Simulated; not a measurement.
# Pulling apart: C2, between Cu (111) faces with pyramids, part 5 of 6

Aim: conductance and force as the electrodes are drawn apart.

DFT PBE, plane waves, PAW; relaxation of a junction, electrodes held but for their tips (the session's first sound run).

So far, conductance of the junction (G₀): step 3 (the open system, displacement 0 Å) 0.329; step 5 (displacement 0.3 Å) 0.355; step 7 (displacement 0.6 Å) 0.363; step 9 (displacement 0.9 Å) 0.352.

### 10. Relaxing the junction, displacement 1.3 Å

This step: DFT PBE, plane waves, PAW; relaxation of a junction, electrodes held but for their tips.

The electrodes are moved to a displacement of 1.3 Å, starting from the last relaxed geometry, with the added length put in thirds behind each tip atom and into one gap between the tips; the free atoms then relax.

The cell differs from the one that the last finished run ended in (c 24.671 → 25.071 Å).

The input, input.yaml:

```yaml
crystal:
  lattice:
    - [7.7003928471, 0.0, 0.0]
    - [3.8501964236, 6.6687358247, 0.0]
    - [0.0, 0.0, 25.0706238876]
  atoms:
    - { symbol: Cu, position: [0.722222222, 0.722222222, 0.0] }
    - { symbol: Cu, position: [0.722222222, 0.055555556, 0.0] }
    - { symbol: Cu, position: [0.722222222, 0.388888889, 0.0] }
    - { symbol: Cu, position: [0.055555556, 0.722222222, 0.0] }
    - { symbol: Cu, position: [0.055555556, 0.055555556, 0.0] }
    - { symbol: Cu, position: [0.055555556, 0.388888889, 0.0] }
    - { symbol: Cu, position: [0.388888889, 0.722222222, 0.0] }
    - { symbol: Cu, position: [0.388888889, 0.055555556, 0.0] }
    - { symbol: Cu, position: [0.388888889, 0.388888889, 0.0] }
    - { symbol: Cu, position: [0.833333333, 0.833333333, 0.083595107] }
    - { symbol: Cu, position: [0.833333333, 0.166666667, 0.083595107] }
    - { symbol: Cu, position: [0.833333333, 0.5, 0.083595107] }
    - { symbol: Cu, position: [0.166666667, 0.833333333, 0.083595107] }
    - { symbol: Cu, position: [0.166666667, 0.166666667, 0.083595107] }
    - { symbol: Cu, position: [0.166666667, 0.5, 0.083595107] }
    - { symbol: Cu, position: [0.5, 0.833333333, 0.083595107] }
    - { symbol: Cu, position: [0.5, 0.166666667, 0.083595107] }
    - { symbol: Cu, position: [0.5, 0.5, 0.083595107] }
    - { symbol: Cu, position: [0.944444444, 0.944444444, 0.167190213] }
    - { symbol: Cu, position: [0.944444444, 0.277777778, 0.167190213] }
    - { symbol: Cu, position: [0.944444444, 0.611111111, 0.167190213] }
    - { symbol: Cu, position: [0.277777778, 0.944444444, 0.167190213] }
    - { symbol: Cu, position: [0.277777778, 0.277777778, 0.167190213] }
    - { symbol: Cu, position: [0.277777778, 0.611111111, 0.167190213] }
    - { symbol: Cu, position: [0.611111111, 0.944444444, 0.167190213] }
    - { symbol: Cu, position: [0.611111111, 0.277777778, 0.167190213] }
    - { symbol: Cu, position: [0.611111111, 0.611111111, 0.167190213] }
    - { symbol: Cu, position: [0.394727935, 0.394727935, 0.249766497] }
    - { symbol: Cu, position: [0.710544131, 0.394727935, 0.249766497] }
    - { symbol: Cu, position: [0.394727935, 0.710544131, 0.249766497] }
    - { symbol: Cu, position: [0.5, 0.5, 0.35406369] }
    - { symbol: C, position: [0.5, 0.5, 0.430229408] }
    - { symbol: C, position: [0.5, 0.5, 0.486175485] }
    - { symbol: Cu, position: [0.5, 0.5, 0.562341203] }
    - { symbol: Cu, position: [0.605272065, 0.605272065, 0.666638396] }
    - { symbol: Cu, position: [0.289455869, 0.605272065, 0.666638396] }
    - { symbol: Cu, position: [0.605272065, 0.289455869, 0.666638396] }
    - { symbol: Cu, position: [0.388888889, 0.388888889, 0.74921468] }
    - { symbol: Cu, position: [0.388888889, 0.722222222, 0.74921468] }
    - { symbol: Cu, position: [0.388888889, 0.055555556, 0.74921468] }
    - { symbol: Cu, position: [0.722222222, 0.388888889, 0.74921468] }
    - { symbol: Cu, position: [0.722222222, 0.722222222, 0.74921468] }
    - { symbol: Cu, position: [0.722222222, 0.055555556, 0.74921468] }
    - { symbol: Cu, position: [0.055555556, 0.388888889, 0.74921468] }
    - { symbol: Cu, position: [0.055555556, 0.722222222, 0.74921468] }
    - { symbol: Cu, position: [0.055555556, 0.055555556, 0.74921468] }
    - { symbol: Cu, position: [0.5, 0.5, 0.832809786] }
    - { symbol: Cu, position: [0.5, 0.833333333, 0.832809786] }
    - { symbol: Cu, position: [0.5, 0.166666667, 0.832809786] }
    - { symbol: Cu, position: [0.833333333, 0.5, 0.832809786] }
    - { symbol: Cu, position: [0.833333333, 0.833333333, 0.832809786] }
    - { symbol: Cu, position: [0.833333333, 0.166666667, 0.832809786] }
    - { symbol: Cu, position: [0.166666667, 0.5, 0.832809786] }
    - { symbol: Cu, position: [0.166666667, 0.833333333, 0.832809786] }
    - { symbol: Cu, position: [0.166666667, 0.166666667, 0.832809786] }
    - { symbol: Cu, position: [0.611111111, 0.611111111, 0.916404893] }
    - { symbol: Cu, position: [0.611111111, 0.944444444, 0.916404893] }
    - { symbol: Cu, position: [0.611111111, 0.277777778, 0.916404893] }
    - { symbol: Cu, position: [0.944444444, 0.611111111, 0.916404893] }
    - { symbol: Cu, position: [0.944444444, 0.944444444, 0.916404893] }
    - { symbol: Cu, position: [0.944444444, 0.277777778, 0.916404893] }
    - { symbol: Cu, position: [0.277777778, 0.611111111, 0.916404893] }
    - { symbol: Cu, position: [0.277777778, 0.944444444, 0.916404893] }
    - { symbol: Cu, position: [0.277777778, 0.277777778, 0.916404893] }
kpoints:
  mp_grid: { grid: [2, 2, 1] }
scf:
  occupations: { method: fermi_dirac, width: 0.1 }
hamiltonian:
  xc: pbe
relax:
  constraints:
    - { sites: [0, 1, 2, 3, 4, 5, 6, 7, 8, 9, 10, 11, 12, 13, 14, 15, 16, 17, 18, 19, 20, 21, 22, 23, 24, 25, 26, 37, 38, 39, 40, 41, 42, 43, 44, 45, 46, 47, 48, 49, 50, 51, 52, 53, 54, 55, 56, 57, 58, 59, 60, 61, 62, 63] }
  f_tol: 0.05
  max_steps: 45
```

Launch:

```console
dft run input.yaml --threads 16 --pin off --max-ram 61440MiB --backend cuda --events-out ev --progress --plain --runs-dir out --max-vram 78GiB
```

Numbers of over 12 decimals in the logs are rounded to 6 here.

Output:

```text
[...]
Crystal: 64 atoms, lattice volume = 1287.424 Å³
Basis set: ecut = 420 eV, 25085 PW (Γ), exchange–correlation on 108×108×360 points (8 copies of the dense FFT grid, shifted against one another)
Bands: 712, of which v1, the nominal top of the filled ones, is band 593 counted from 1 (592 counted from 0)
Symmetry: 12 space group operations
[...]
k-points: 2 of 4
[...]
- { symbol: Cu, position: [0.388889, 0.722222, 0.0] }
    - { symbol: Cu, position: [0.388889, 0.055556, 0.0] }
    - { symbol: Cu, position: [0.388888889, 0.388889, 0.0] }
[...]
- { symbol: C, position: [0.500000, 0.5, 0.432924] }
    - { symbol: C, position: [0.500000, 0.5, 0.483481] }
[...]
- { symbol: Cu, position: [0.944444, 0.277778, 0.916405] }
    - { symbol: Cu, position: [0.277778, 0.611111111, 0.916405] }
    - { symbol: Cu, position: [0.277778, 0.944444444, 0.916405] }
    - { symbol: Cu, position: [0.277778, 0.277777778, 0.916405] }
[key lines of the parts left out:]
SCF converged after 9 iterations
```

It took 8.5 s on 1 × NVIDIA GB200 with 16 threads of Arm Neoverse V2, shared host; peak memory 1.6 GiB; 18 s of CPU time.

The largest force component on a free atom ends at 0.007 eV/Å, under the limit of 0.05. The apex atoms end 5.06 Å apart, and their nearest bridge atoms lie at 1.90 Å (Cu–C) and 1.90 Å (Cu–C).

### 11. Transmission, displacement 1.3 Å

This step: DFT PBE, plane waves, PAW; transmission of a junction between electrodes.

The transmission is computed for this geometry in the same way.

The input, input.yaml:

```yaml
crystal:
  lattice:
    - [7.7003928471, 0.0, 0.0]
    - [3.8501964236, 6.6687358247, 0.0]
    - [0.0, 0.0, 25.0706238876]
  atoms:
    - { symbol: Cu, position: [0.722222222, 0.722222222, 0.0] }
    - { symbol: Cu, position: [0.722222222, 0.055555556, 0.0] }
    - { symbol: Cu, position: [0.722222222, 0.388888889, 0.0] }
    - { symbol: Cu, position: [0.055555556, 0.722222222, 0.0] }
    - { symbol: Cu, position: [0.0555555557, 0.0555555557, 0.0] }
    - { symbol: Cu, position: [0.0555555557, 0.3888888887, 0.0] }
    - { symbol: Cu, position: [0.388888889, 0.722222222, 0.0] }
    - { symbol: Cu, position: [0.3888888887, 0.0555555557, 0.0] }
    - { symbol: Cu, position: [0.388888889, 0.388888889, 0.0] }
    - { symbol: Cu, position: [0.8333333333, 0.8333333333, 0.083595107] }
    - { symbol: Cu, position: [0.833333333, 0.166666667, 0.083595107] }
    - { symbol: Cu, position: [0.833333333, 0.5, 0.083595107] }
    - { symbol: Cu, position: [0.166666667, 0.833333333, 0.083595107] }
    - { symbol: Cu, position: [0.1666666667, 0.1666666667, 0.083595107] }
    - { symbol: Cu, position: [0.166666667, 0.5, 0.083595107] }
    - { symbol: Cu, position: [0.5, 0.833333333, 0.083595107] }
    - { symbol: Cu, position: [0.5, 0.166666667, 0.083595107] }
    - { symbol: Cu, position: [0.5, 0.5, 0.083595107] }
    - { symbol: Cu, position: [0.9444444443, 0.9444444443, 0.167190213] }
    - { symbol: Cu, position: [0.944444444, 0.277777778, 0.167190213] }
    - { symbol: Cu, position: [0.9444444443, 0.6111111113, 0.167190213] }
    - { symbol: Cu, position: [0.277777778, 0.944444444, 0.167190213] }
    - { symbol: Cu, position: [0.277777778, 0.277777778, 0.167190213] }
    - { symbol: Cu, position: [0.277777778, 0.611111111, 0.167190213] }
    - { symbol: Cu, position: [0.6111111113, 0.9444444443, 0.167190213] }
    - { symbol: Cu, position: [0.611111111, 0.277777778, 0.167190213] }
    - { symbol: Cu, position: [0.611111111, 0.611111111, 0.167190213] }
    - { symbol: Cu, position: [0.3945673218, 0.3945673218, 0.2494567469] }
    - { symbol: Cu, position: [0.7108653563, 0.3945673218, 0.2494567469] }
    - { symbol: Cu, position: [0.3945673218, 0.7108653563, 0.2494567469] }
    - { symbol: Cu, position: [0.5, 0.5, 0.3573370292] }
    - { symbol: C, position: [0.5, 0.5, 0.4329238329] }
    - { symbol: C, position: [0.5, 0.5, 0.4834810601] }
    - { symbol: Cu, position: [0.5, 0.5, 0.5590678638] }
    - { symbol: Cu, position: [0.6054326782, 0.6054326782, 0.6669481461] }
    - { symbol: Cu, position: [0.2891346437, 0.6054326782, 0.6669481461] }
    - { symbol: Cu, position: [0.6054326782, 0.2891346437, 0.6669481461] }
    - { symbol: Cu, position: [0.388888889, 0.388888889, 0.74921468] }
    - { symbol: Cu, position: [0.388888889, 0.722222222, 0.74921468] }
    - { symbol: Cu, position: [0.3888888887, 0.0555555557, 0.74921468] }
    - { symbol: Cu, position: [0.722222222, 0.388888889, 0.74921468] }
    - { symbol: Cu, position: [0.722222222, 0.722222222, 0.74921468] }
    - { symbol: Cu, position: [0.722222222, 0.055555556, 0.74921468] }
    - { symbol: Cu, position: [0.0555555557, 0.3888888887, 0.74921468] }
    - { symbol: Cu, position: [0.055555556, 0.722222222, 0.74921468] }
    - { symbol: Cu, position: [0.0555555557, 0.0555555557, 0.74921468] }
    - { symbol: Cu, position: [0.5, 0.5, 0.832809786] }
    - { symbol: Cu, position: [0.5, 0.833333333, 0.832809786] }
    - { symbol: Cu, position: [0.5, 0.166666667, 0.832809786] }
    - { symbol: Cu, position: [0.833333333, 0.5, 0.832809786] }
    - { symbol: Cu, position: [0.8333333333, 0.8333333333, 0.832809786] }
    - { symbol: Cu, position: [0.833333333, 0.166666667, 0.832809786] }
    - { symbol: Cu, position: [0.166666667, 0.5, 0.832809786] }
    - { symbol: Cu, position: [0.166666667, 0.833333333, 0.832809786] }
    - { symbol: Cu, position: [0.1666666667, 0.1666666667, 0.832809786] }
    - { symbol: Cu, position: [0.611111111, 0.611111111, 0.916404893] }
    - { symbol: Cu, position: [0.6111111113, 0.9444444443, 0.916404893] }
    - { symbol: Cu, position: [0.611111111, 0.277777778, 0.916404893] }
    - { symbol: Cu, position: [0.9444444443, 0.6111111113, 0.916404893] }
    - { symbol: Cu, position: [0.9444444443, 0.9444444443, 0.916404893] }
    - { symbol: Cu, position: [0.944444444, 0.277777778, 0.916404893] }
    - { symbol: Cu, position: [0.277777778, 0.611111111, 0.916404893] }
    - { symbol: Cu, position: [0.277777778, 0.944444444, 0.916404893] }
    - { symbol: Cu, position: [0.277777778, 0.277777778, 0.916404893] }
kpoints:
  mp_grid: { grid: [4, 4, 1] }
scf:
  occupations: { method: fermi_dirac, width: 0.1 }
hamiltonian:
  xc: pbe
output:
  transmission:
    leads: [[55, 0]]
    e_range: [-0.42, 0.42]
    de: 0.035
    kmesh: [4, 4]
  write_potential: true
  write_density: true
  volumetric_format: npy
```

Output:

```text
[...]
Crystal: 64 atoms, lattice volume = 1287.424 Å³
Basis set: ecut = 420 eV, 25085 PW (Γ)
Bands: 712, of which v1, the nominal top of the filled ones, is band 593 counted from 1 (592 counted from 0)
Symmetry: 12 space group operations
[...]
k-points: 4 of 16
[...]
transmission: 128 of 128 steps passed
[...]
SCF converged after 16 iterations
[...]
--- Transmission ---
  basis      : 451 plane waves across, 32 finite elements along
  points     : 4, standing for a mesh of 4 x 4
  on the GPU : 4 of these points
[...]
filled         : 16.8 meV over the level at which it is neutral
    channels       : 7.312500e0 a spin
[...]
junction   : crystal 0 to crystal 0, -0.35 to 22.62 Å
    transmission   : 2.903446e-1 a spin
[...]
resistance     : 2.2178e-2 Ω µm² beyond half of each lead's own
```

Run time: 37 s. Hardware: 1 × NVIDIA GB200 with 16 threads; peak memory 5 GiB; 3.7 min of CPU time.

Table of transmission, one spin by energy, zero at the Fermi level:

| energy (eV) | transmission, one spin |
| --- | --- |
| -0.420 | 0.228 |
| -0.385 | 0.246 |
| -0.350 | 0.347 |
| -0.315 | 0.800 |
| -0.280 | 2.08 |
| -0.245 | 0.709 |
| -0.210 | 0.363 |
| -0.175 | 0.252 |
| -0.140 | 0.200 |
| -0.105 | 0.183 |
| -0.070 | 0.195 |
| -0.035 | 0.232 |
| 0.000 | 0.290 |
| 0.035 | 0.344 |
| 0.070 | 0.361 |
| 0.105 | 0.349 |
| 0.140 | 0.311 |
| 0.175 | 0.267 |
| 0.210 | 0.223 |
| 0.245 | 0.185 |
| 0.280 | 0.157 |
| 0.315 | 0.134 |
| 0.350 | 0.119 |
| 0.385 | 0.106 |
| 0.420 | 0.0971 |

The conductance is 0.287 G₀. The conductance is 0.82 times that of the last run that gave one. The lead's Hamiltonian steps by 32.2 meV, which the program calls too much for a lead. The largest term of the program's error estimate is 43 %, from the steps of its leads' Hamiltonians or their offsets.

### 12. Relaxation of the scattering region, displacement 1.8 Å

This step: DFT PBE, plane waves, PAW; relaxation of a junction, electrodes held but for their tips.

The electrodes are moved to a displacement of 1.8 Å, starting from the last relaxed geometry, with the added length put in thirds behind each tip atom and into one gap between the tips; the free atoms then relax.

The cell differs from the one that the last finished run ended in (c 25.071 → 25.571 Å).

The input, input.yaml:

```yaml
crystal:
  lattice:
    - [7.7003928471, 0.0, 0.0]
    - [3.8501964236, 6.6687358247, 0.0]
    - [0.0, 0.0, 25.5706238876]
  atoms:
    - { symbol: Cu, position: [0.722222222, 0.722222222, 0.0] }
    - { symbol: Cu, position: [0.722222222, 0.055555556, 0.0] }
    - { symbol: Cu, position: [0.722222222, 0.388888889, 0.0] }
    - { symbol: Cu, position: [0.055555556, 0.722222222, 0.0] }
    - { symbol: Cu, position: [0.055555556, 0.055555556, 0.0] }
    - { symbol: Cu, position: [0.055555556, 0.388888889, 0.0] }
    - { symbol: Cu, position: [0.388888889, 0.722222222, 0.0] }
    - { symbol: Cu, position: [0.388888889, 0.055555556, 0.0] }
    - { symbol: Cu, position: [0.388888889, 0.388888889, 0.0] }
    - { symbol: Cu, position: [0.833333333, 0.833333333, 0.081960514] }
    - { symbol: Cu, position: [0.833333333, 0.166666667, 0.081960514] }
    - { symbol: Cu, position: [0.833333333, 0.5, 0.081960514] }
    - { symbol: Cu, position: [0.166666667, 0.833333333, 0.081960514] }
    - { symbol: Cu, position: [0.166666667, 0.166666667, 0.081960514] }
    - { symbol: Cu, position: [0.166666667, 0.5, 0.081960514] }
    - { symbol: Cu, position: [0.5, 0.833333333, 0.081960514] }
    - { symbol: Cu, position: [0.5, 0.166666667, 0.081960514] }
    - { symbol: Cu, position: [0.5, 0.5, 0.081960514] }
    - { symbol: Cu, position: [0.944444444, 0.944444444, 0.163921028] }
    - { symbol: Cu, position: [0.944444444, 0.277777778, 0.163921028] }
    - { symbol: Cu, position: [0.944444444, 0.611111111, 0.163921028] }
    - { symbol: Cu, position: [0.277777778, 0.944444444, 0.163921028] }
    - { symbol: Cu, position: [0.277777778, 0.277777778, 0.163921028] }
    - { symbol: Cu, position: [0.277777778, 0.611111111, 0.163921028] }
    - { symbol: Cu, position: [0.611111111, 0.944444444, 0.163921028] }
    - { symbol: Cu, position: [0.611111111, 0.277777778, 0.163921028] }
    - { symbol: Cu, position: [0.611111111, 0.611111111, 0.163921028] }
    - { symbol: Cu, position: [0.394567322, 0.394567322, 0.244578947] }
    - { symbol: Cu, position: [0.710865356, 0.394567322, 0.244578947] }
    - { symbol: Cu, position: [0.394567322, 0.710865356, 0.244578947] }
    - { symbol: Cu, position: [0.5, 0.5, 0.356867668] }
    - { symbol: C, position: [0.5, 0.5, 0.430976471] }
    - { symbol: C, position: [0.5, 0.5, 0.487063014] }
    - { symbol: Cu, position: [0.5, 0.5, 0.561171817] }
    - { symbol: Cu, position: [0.605432678, 0.605432678, 0.673460538] }
    - { symbol: Cu, position: [0.289134644, 0.605432678, 0.673460538] }
    - { symbol: Cu, position: [0.605432678, 0.289134644, 0.673460538] }
    - { symbol: Cu, position: [0.388888889, 0.388888889, 0.754118458] }
    - { symbol: Cu, position: [0.388888889, 0.722222222, 0.754118458] }
    - { symbol: Cu, position: [0.388888889, 0.055555556, 0.754118458] }
    - { symbol: Cu, position: [0.722222222, 0.388888889, 0.754118458] }
    - { symbol: Cu, position: [0.722222222, 0.722222222, 0.754118458] }
    - { symbol: Cu, position: [0.722222222, 0.055555556, 0.754118458] }
    - { symbol: Cu, position: [0.055555556, 0.388888889, 0.754118458] }
    - { symbol: Cu, position: [0.055555556, 0.722222222, 0.754118458] }
    - { symbol: Cu, position: [0.055555556, 0.055555556, 0.754118458] }
    - { symbol: Cu, position: [0.5, 0.5, 0.836078971] }
    - { symbol: Cu, position: [0.5, 0.833333333, 0.836078971] }
    - { symbol: Cu, position: [0.5, 0.166666667, 0.836078971] }
    - { symbol: Cu, position: [0.833333333, 0.5, 0.836078971] }
    - { symbol: Cu, position: [0.833333333, 0.833333333, 0.836078971] }
    - { symbol: Cu, position: [0.833333333, 0.166666667, 0.836078971] }
    - { symbol: Cu, position: [0.166666667, 0.5, 0.836078971] }
    - { symbol: Cu, position: [0.166666667, 0.833333333, 0.836078971] }
    - { symbol: Cu, position: [0.166666667, 0.166666667, 0.836078971] }
    - { symbol: Cu, position: [0.611111111, 0.611111111, 0.918039486] }
    - { symbol: Cu, position: [0.611111111, 0.944444444, 0.918039486] }
    - { symbol: Cu, position: [0.611111111, 0.277777778, 0.918039486] }
    - { symbol: Cu, position: [0.944444444, 0.611111111, 0.918039486] }
    - { symbol: Cu, position: [0.944444444, 0.944444444, 0.918039486] }
    - { symbol: Cu, position: [0.944444444, 0.277777778, 0.918039486] }
    - { symbol: Cu, position: [0.277777778, 0.611111111, 0.918039486] }
    - { symbol: Cu, position: [0.277777778, 0.944444444, 0.918039486] }
    - { symbol: Cu, position: [0.277777778, 0.277777778, 0.918039486] }
kpoints:
  mp_grid: { grid: [2, 2, 1] }
scf:
  occupations: { method: fermi_dirac, width: 0.1 }
hamiltonian:
  xc: pbe
relax:
  constraints:
    - { sites: [0, 1, 2, 3, 4, 5, 6, 7, 8, 9, 10, 11, 12, 13, 14, 15, 16, 17, 18, 19, 20, 21, 22, 23, 24, 25, 26, 37, 38, 39, 40, 41, 42, 43, 44, 45, 46, 47, 48, 49, 50, 51, 52, 53, 54, 55, 56, 57, 58, 59, 60, 61, 62, 63] }
  f_tol: 0.05
  max_steps: 45
```

Output:

```text
[...]
Crystal: 64 atoms, lattice volume = 1313.100 Å³
Basis set: ecut = 420 eV, 25591 PW (Γ), exchange–correlation on 108×108×360 points (8 copies of the dense FFT grid, shifted against one another)
Bands: 712, of which v1, the nominal top of the filled ones, is band 593 counted from 1 (592 counted from 0)
Symmetry: 12 space group operations
[...]
k-points: 2 of 4
[...]
- { symbol: Cu, position: [0.833333333, 0.166667, 0.081961] }
    - { symbol: Cu, position: [0.833333, 0.500000, 0.081961] }
    - { symbol: Cu, position: [0.166667, 0.833333, 0.081961] }
[...]
- { symbol: C, position: [0.5, 0.500000, 0.434338] }
    - { symbol: C, position: [0.5, 0.500000, 0.483702] }
[...]
- { symbol: Cu, position: [0.944444444, 0.277778, 0.918039] }
    - { symbol: Cu, position: [0.277777778, 0.611111, 0.918039] }
    - { symbol: Cu, position: [0.277778, 0.944444, 0.918039] }
    - { symbol: Cu, position: [0.277778, 0.277778, 0.918039] }
[key lines of the parts left out:]
SCF converged after 9 iterations
```

Elapsed: 7.4 s, on 1 × NVIDIA GB200 with 16 threads; peak memory 1.6 GiB; 18 s of CPU time.

The largest force component on a free atom ends at 0.006 eV/Å, under the limit of 0.05. The apex atoms end 4.98 Å apart, and their nearest bridge atoms lie at 1.86 Å (Cu–C) and 1.86 Å (Cu–C).

### 13. Side by side

Times are for 1 × NVIDIA GB200 with 16 threads of Arm Neoverse V2, shared host. The series side by side:

| no. | displacement (Å) | energy at zero smearing less the lowest (eV) | time | memory (GiB) |
| --- | --- | --- | --- | --- |
| 1 | 0 | 0 | 4.6 s | 1.7 |
| 2 | 0.3 | 0.3148 | 5.3 s | 1.6 |
| 3 | 0.6 | 0.7099 | 5.2 s | 1.6 |
| 4 | 0.9 | 1.151 | 6.9 s | 1.5 |
| 5 | 1.3 | 1.742 | 8.5 s | 1.6 |
| 6 | 1.8 | 2.377 | 7.4 s | 1.6 |

(Continued in part 6 of 6.)

[Logs are printed without paths, hosts, clocks, repeated set-up lines and the standing remarks that a program may print on its own settings, such as how far it seeks lower states.]

[Hosts, paths, dates, database ids (printed as entryN), source tags and the programs' standing remarks are cut or masked in the printed files.]
